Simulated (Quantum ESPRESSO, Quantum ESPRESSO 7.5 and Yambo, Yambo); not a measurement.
## A GW chain in Yambo: SnSeS (1T monolayer (Janus))

Aim: the G0W0 gap of SnSeS (1T monolayer (Janus)) on PBE, step by step.

Main program and level: Quantum ESPRESSO 7.5 and Yambo 5.3.0; PBE and many-body steps on it, plane waves.

Report form: the programs' logs are mostly left out.

**1. The structure**

The cell holds 3 atoms: 1 Sn, 1 S and 1 Se. Its edges and angles: a = 3.789 Å, b = 3.789 Å, c = 15.000 Å, α = 90.0°, β = 90.0°, γ = 120.0°. Vacuum lies along c.

The structure was relaxed with PBE. The runs that relaxed it are not among those shown.

**2. Ground state**

This step: Quantum ESPRESSO 7.5; DFT, PBE, plane waves, norm-conserving pseudopotentials.

The ground-state density comes first.

Contents of pw.in:

```
&control
  calculation = 'scf'
  prefix = 'x'
  outdir = 'o'
  pseudo_dir = 'pseudo'
/
&system
  ibrav = 0
  nat = 3
  ntyp = 3
  ecutwfc = 104.0
  nbnd = 31
  force_symmorphic = .true.
/
&electrons
  conv_thr = 1e-10
  electron_maxstep = 80
  mixing_beta = 0.5
/
ATOMIC_SPECIES
  Sn 118.71 Sn.upf
  S 32.06 S.upf
  Se 78.971 Se.upf
CELL_PARAMETERS angstrom
  3.7894615270 -0.0000000002 0.0000000000
  -1.8947307633 3.2817699491 0.0000000000
  0.0000000000 0.0000000000 15.0000000000
ATOMIC_POSITIONS crystal
  Sn 0.0000000000 0.0000000000 0.5034423692
  S 0.3333333333 0.6666666667 0.6008069366
  Se 0.6666666667 0.3333333333 0.3957506942
K_POINTS automatic
  9 9 1 0 0 0
```

Started as:

```sh
$ OMP_NUM_THREADS=1 mpirun -n 8 pw.x -nk 8 -in pw.in > pw.out
```

Wall time 34 s (8 MPI ranks of Arm Neoverse V1, shared host); peak memory 1.6 GiB.

Numbers from this step:

| Item | Value |
| --- | --- |
| total energy | -15535.2122 eV |
| gap | 1.020 eV |
| k of the valence top | 0, 0, 0 |
| k of the conduction bottom | 0, 0.4444, 0 |
| least direct gap | 1.404 eV |

The gap is indirect, with the least direct gap 0.38 eV higher.

**3. Bands along the symmetry lines**

The cheap functional maps the bands first; the places of the edges decide which points the dearer methods must see.

Contents of pw.in:

```
&control
  calculation = 'bands'
  prefix = 'x'
  outdir = 'o'
  pseudo_dir = 'pseudo'
/
&system
  ibrav = 0
  nat = 3
  ntyp = 3
  ecutwfc = 104.0
  nbnd = 32
  force_symmorphic = .true.
/
&electrons
  conv_thr = 1e-9
  electron_maxstep = 80
  diago_full_acc = .true.
  diago_thr_init = 5e-6
/
ATOMIC_SPECIES
  Sn 118.71 Sn.upf
  S 32.06 S.upf
  Se 78.971 Se.upf
CELL_PARAMETERS angstrom
  3.7894615270 -0.0000000002 0.0000000000
  -1.8947307633 3.2817699491 0.0000000000
  0.0000000000 0.0000000000 15.0000000000
ATOMIC_POSITIONS crystal
  Sn 0.0000000000 0.0000000000 0.5034423692
  S 0.3333333333 0.6666666667 0.6008069366
  Se 0.6666666667 0.3333333333 0.3957506942
K_POINTS crystal
  25
  0.00000000 0.00000000 0.00000000 1
  0.06250000 0.00000000 0.00000000 1
  0.12500000 0.00000000 0.00000000 1
  0.18750000 0.00000000 0.00000000 1
  0.25000000 0.00000000 0.00000000 1
  0.31250000 0.00000000 0.00000000 1
  0.37500000 0.00000000 0.00000000 1
  0.43750000 0.00000000 0.00000000 1
  0.50000000 0.00000000 0.00000000 1
  0.47916667 0.04166667 0.00000000 1
  0.45833333 0.08333333 0.00000000 1
  0.43750000 0.12500000 0.00000000 1
  0.41666666 0.16666666 0.00000000 1
  0.39583333 0.20833333 0.00000000 1
  0.37500000 0.25000000 0.00000000 1
  0.35416666 0.29166666 0.00000000 1
  0.33333333 0.33333333 0.00000000 1
  0.29166666 0.29166666 0.00000000 1
  0.25000000 0.25000000 0.00000000 1
  0.20833333 0.20833333 0.00000000 1
  0.16666666 0.16666666 0.00000000 1
  0.12500000 0.12500000 0.00000000 1
  0.08333333 0.08333333 0.00000000 1
  0.04166667 0.04166667 0.00000000 1
  0.00000000 0.00000000 0.00000000 1
```

The job ended after 15 s (8 MPI ranks; peak memory 1.4 GiB; 2 min of CPU time).

This step gave:

- gap: 0.9617 eV
- k of the valence top: 0, 0, 0
- k of the conduction bottom: 0.5, 0, 0
- least direct gap: 1.359 eV

The gap is 0.962 eV, −0.059 eV from the run before at this level.

Electronic bands along the path, in eV, zero at the top of the highest filled band:

| point | band 23 | band 24 | band 25 | band 26 | band 27 | band 28 | band 29 | band 30 |
| --- | --- | --- | --- | --- | --- | --- | --- | --- |
| Γ | -0.89 | -0.89 | 0.00 | 0.00 | 1.64 | 3.28 | 4.80 | 4.80 |
| halfway | -1.86 | -1.76 | -0.82 | -0.16 | 1.95 | 4.25 | 5.63 | 5.71 |
| M | -2.37 | -2.23 | -0.72 | -0.40 | 0.96 | 4.26 | 5.70 | 5.92 |
| halfway | -3.14 | -2.49 | -0.89 | -0.68 | 1.70 | 5.26 | 5.53 | 5.97 |
| K | -3.52 | -3.23 | -0.91 | -0.77 | 2.01 | 5.47 | 5.59 | 6.71 |
| halfway | -2.80 | -1.50 | -0.95 | -0.49 | 2.25 | 4.91 | 5.19 | 5.80 |
| Γ | -0.89 | -0.89 | 0.00 | 0.00 | 1.64 | 3.28 | 4.80 | 4.80 |

**4. Empty states on the mesh, 6×6×1 mesh, 127 bands**

The sums over transitions need many empty states on a uniform mesh; this step solves for them.

Contents of pw.in:

```
&control
  calculation = 'nscf'
  prefix = 'x'
  outdir = 'o'
  pseudo_dir = 'pseudo'
/
&system
  ibrav = 0
  nat = 3
  ntyp = 3
  ecutwfc = 104.0
  nbnd = 127
  force_symmorphic = .true.
/
&electrons
  conv_thr = 1e-9
  electron_maxstep = 80
  diago_full_acc = .true.
  diago_thr_init = 5e-6
/
ATOMIC_SPECIES
  Sn 118.71 Sn.upf
  S 32.06 S.upf
  Se 78.971 Se.upf
CELL_PARAMETERS angstrom
  3.7894615270 -0.0000000002 0.0000000000
  -1.8947307633 3.2817699491 0.0000000000
  0.0000000000 0.0000000000 15.0000000000
ATOMIC_POSITIONS crystal
  Sn 0.0000000000 0.0000000000 0.5034423692
  S 0.3333333333 0.6666666667 0.6008069366
  Se 0.6666666667 0.3333333333 0.3957506942
K_POINTS automatic
  6 6 1 0 0 0
```

Started as:

```sh
$ OMP_NUM_THREADS=1 mpirun -n 8 pw.x -nk 4 -in pw.in > pw.out
```

Elapsed: 34 s, on 8 MPI ranks; peak memory 1.5 GiB; 4.5 min of CPU time.

Numbers from this step:

```
gap                                                           : 0.9617 eV
k of the valence top                                          : 0, 0, 0
k of the conduction bottom                                    : 0, -0.5, 0
least direct gap                                              : 1.359 eV
k points computed                                             : 7
lowest point of the top converged band, above the valence top : 38.07 eV
```

On this mesh the gap is 0.962 eV.

**5. Conversion and set-up**

This step: Yambo 5.3.0; conversion and set-up on PBE, plane waves, norm-conserving pseudopotentials.

The states are converted to the many-body program's format and the q mesh is built.

Started as:

```sh
$ (cd o/x.save; p2y > p2y.log; mv SAVE ../..); yambo > setup.log
```

**6. Screening and self-energy, 6×6×1 mesh, 127 bands, screening to 108.8 eV**

Now the one-shot GW correction: screening in the RPA, then the self-energy of the levels asked for.

This step: G0W0 on PBE, plane waves, norm-conserving pseudopotentials.

Contents of gw1.in:

```
HF_and_locXC
gw0
dyson
ppa
em1d
rim_cut
rim_w
RandQpts= 3000000
RandGvec= 100 RL
CUTGeo= "slab z"
RandGvecW= 9 RL
EXXRLvcs= 104 Ry
VXCRLvcs= 416 Ry
Chimod= "HARTREE"
% BndsRnXp
 1 | 127 |
%
NGsBlkXp= 8 Ry
% LongDrXp
 1 | 1 | 0 |
%
% GbndRnge
 1 | 127 |
%
DysSolver= "n"
ExtendOut
PPAPntXp= 27.21138 eV
% QPkrange
 1 | 1 | 25 | 28 |
 4 | 4 | 25 | 28 |
%
```

Started as:

```sh
$ OMP_NUM_THREADS=1 mpirun -n 8 yambo -F gw1.in -J gw1 -C gw1 > gw1.log
```

This step gave:

```yaml
g0w0_gap_on_the_points_computed: 2.159 eV
starting_gap_on_the_mesh: 0.9617 eV
k_of_the_valence_top: 0, 0, 0
k_of_the_conduction_bottom: 0, -0.5, 0
least_direct_g0w0_gap_on_the_computed_points: 2.671 eV
z_at_the_valence_top: 0.7584
z_at_the_conduction_bottom: 0.7710
```

The gap on the mesh goes from 0.96 eV to 2.16 eV, a correction of +1.20 eV. The start differs from the 1.02 eV found before because the two sample other k points.

Limits: finite bands, cutoff and mesh; no spin-orbit coupling. v1 is the top filled band, c1 the lowest empty one. The levels before and after the correction (eV, zero at the valence-band top of each column):

|  | conduction bottom | valence top |
| --- | --- | --- |
| Kohn-Sham | 0.96 | 0.00 |
| G0W0 | 2.16 | 0.00 |

|  | level | energy (eV) |
| --- | --- | --- |
| Kohn-Sham | Γ v2-v1 | 0.000 |
| Kohn-Sham | Γ c1 | 1.644 |
| Kohn-Sham | Γ c2 | 3.277 |
| Kohn-Sham | (0 -0.5 0) v2 | -0.717 |
| Kohn-Sham | (0 -0.5 0) v1 | -0.397 |
| Kohn-Sham | (0 -0.5 0) c1 | 0.962 |
| Kohn-Sham | (0 -0.5 0) c2 | 4.259 |
| G0W0 | Γ v2-v1 | 0.000 |
| G0W0 | Γ c1 | 2.859 |
| G0W0 | Γ c2 | 4.368 |
| G0W0 | (0 -0.5 0) v2 | -0.974 |
| G0W0 | (0 -0.5 0) v1 | -0.512 |
| G0W0 | (0 -0.5 0) c1 | 2.159 |
| G0W0 | (0 -0.5 0) c2 | 5.380 |

**7. Where the time went**

Times are wall times on the hardware named with each run, good to a factor of about two.

| step | time | memory (GiB) |
| --- | --- | --- |
| ground state | 34 s | 1.6 |
| bands along the symmetry lines | 15 s | 1.4 |
| empty states on the mesh | 34 s | 1.5 |

**8. What came out**

```
PBE gap              : 0.96 eV, indirect
G0W0 gap on the mesh : 2.16 eV
GW settings          : 6×6×1 mesh, 127 bands, screening to 108.8 eV, Godby-Needs plasmon pole
known limits         : not at the basis limit; no spin-orbit coupling
```

G0W0 moves the gap on the mesh from 0.96 eV to 2.16 eV (+1.20 eV), with Z of 0.76 and 0.77 at the edges. Only 2 of the mesh's irreducible points were corrected, so a valley elsewhere could overtake. The dearest step here is «screening and self-energy». Bands and cutoff are finite, so the gap is not at the basis limit. The miss can reach some tenths of an eV and take either sign; the mesh is an error of its own. In the G0W0 run levels were corrected at 2 k points alone, so a gap called «on the mesh» is the least over those, and an edge elsewhere would be missed. The many-body steps are scalar-relativistic: spin-orbit coupling is not in them.

[Paths, hosts, dates, memory and timing lines, banners, echoed tables and standing remarks are left out of the program output.]

[Logs are printed without paths, hosts, clocks, repeated set-up lines and the standing remarks that a program may print on its own settings, such as how far it seeks lower states.]

[Runs of the session that timed out or met a known fault of the program may be left out.]

[Hosts, paths, dates, database ids (printed as entryN), source tags and the programs' standing remarks are cut or masked in the printed files.]
